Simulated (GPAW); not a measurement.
# Nb2N(OH)2 MXene monolayer: dipole along the normal against field, fitted and tested on a withheld row

System: Nb2N(OH)2 MXene monolayer, 2 H, 2 O, 2 Nb and 1 N in the cell. Cell as run: a = 3.209, b = 3.209, c = 24.708 Å, angles 90.0, 90.0, 120.0°, 7 atoms. From the study “Nb2N(OH)2 MXene monolayer in an electric field”.

Method: GPAW, PAW setups; layer in a repeated cell with vacuum, relaxation of atoms and in-plane cell; induced dipole against applied field (GPAW 26.7.0). Settings shared by all rows: cutoff 500 eV. The cell holds an odd number of electrons, so without spin polarisation it must come out metallic and without a moment, whatever its true state. The layer's cell and atoms come from the relaxation; spin-orbit coupling and temperature are left out.

Results; the value marked ? is withheld:

| field (V/Å) | dipole along the normal (e·Å) |
| --- | --- |
| -0.2 | -0.1207 |
| -0.1 | -0.0601 |
| -0.05 | -0.0300 |
| 0 | 0.0005 |
| 0.05 | 0.0300 |
| 0.1 | ? |
| 0.2 | 0.1207 |
| 0.3 | 0.1821 |

Q: Choose a law, fit it, and give the withheld dipole along the normal (field = 0.1 V/Å).

**Law.** In a weak field the induced dipole is proportional to the field, so the points should lie on a straight line whose intercept is the permanent dipole. In symbols, p = c0 + c1 F, with dipole along the normal in e·Å.

**Fit.** Least squares on 7 rows: the means are 0.0285714 for F and 0.0175 for the value; the sums about the means are Sxx = 0.179286 and Sxy = 0.10842. So c1 = Sxy/Sxx = 0.604733 and c0 = 0.0175 − c1 × 0.0285714 = 2.2191e-4.

| field (V/Å) | computed | fit | computed − fit |
| --- | --- | --- | --- |
| -0.2 | -0.1207 | -0.12072 | 0.00002 |
| -0.1 | -0.0601 | -0.06025 | 0.00015 |
| -0.05 | -0.0300 | -0.03001 | 0.00001 |
| 0 | 0.0005 | 0.00022 | 0.00028 |
| 0.05 | 0.0300 | 0.03046 | -0.00046 |
| 0.2 | 0.1207 | 0.12117 | -0.00047 |
| 0.3 | 0.1821 | 0.18164 | 0.00046 |

The slope, 0.605 e Å²/V, is the response of the cell; times 14.40 eV Å it is a polarisability volume α of 8.71 Å³. Over the cell's area of 8.92 Å², 4πα/A = 12.3 Å, which in a slab model is d (1 − 1/ε).

**Prediction.** At field = 0.1 V/Å the law predicts 0.06070 e·Å. The computed value is 0.0601 e·Å, 0.00060 below the prediction (1.0 % of it). The row lies between fitted rows, so this is an interpolation. The miss is 1.8 times the rms residual of the fit, 0.00033.

Wall times in the study that this comes from, which may hold more runs than are used here (GPAW, whole script, PBE, Nb2H2NO2, 7 atoms, k-mesh 12×12, cutoff 500 eV): 8 runs, 2.2 to 8.8 min each, on 1 thread of Arm Neoverse V1, shared host.

[Hosts, paths, dates, database ids (printed as entryN), source tags and the programs' standing remarks are cut or masked in the printed files.]
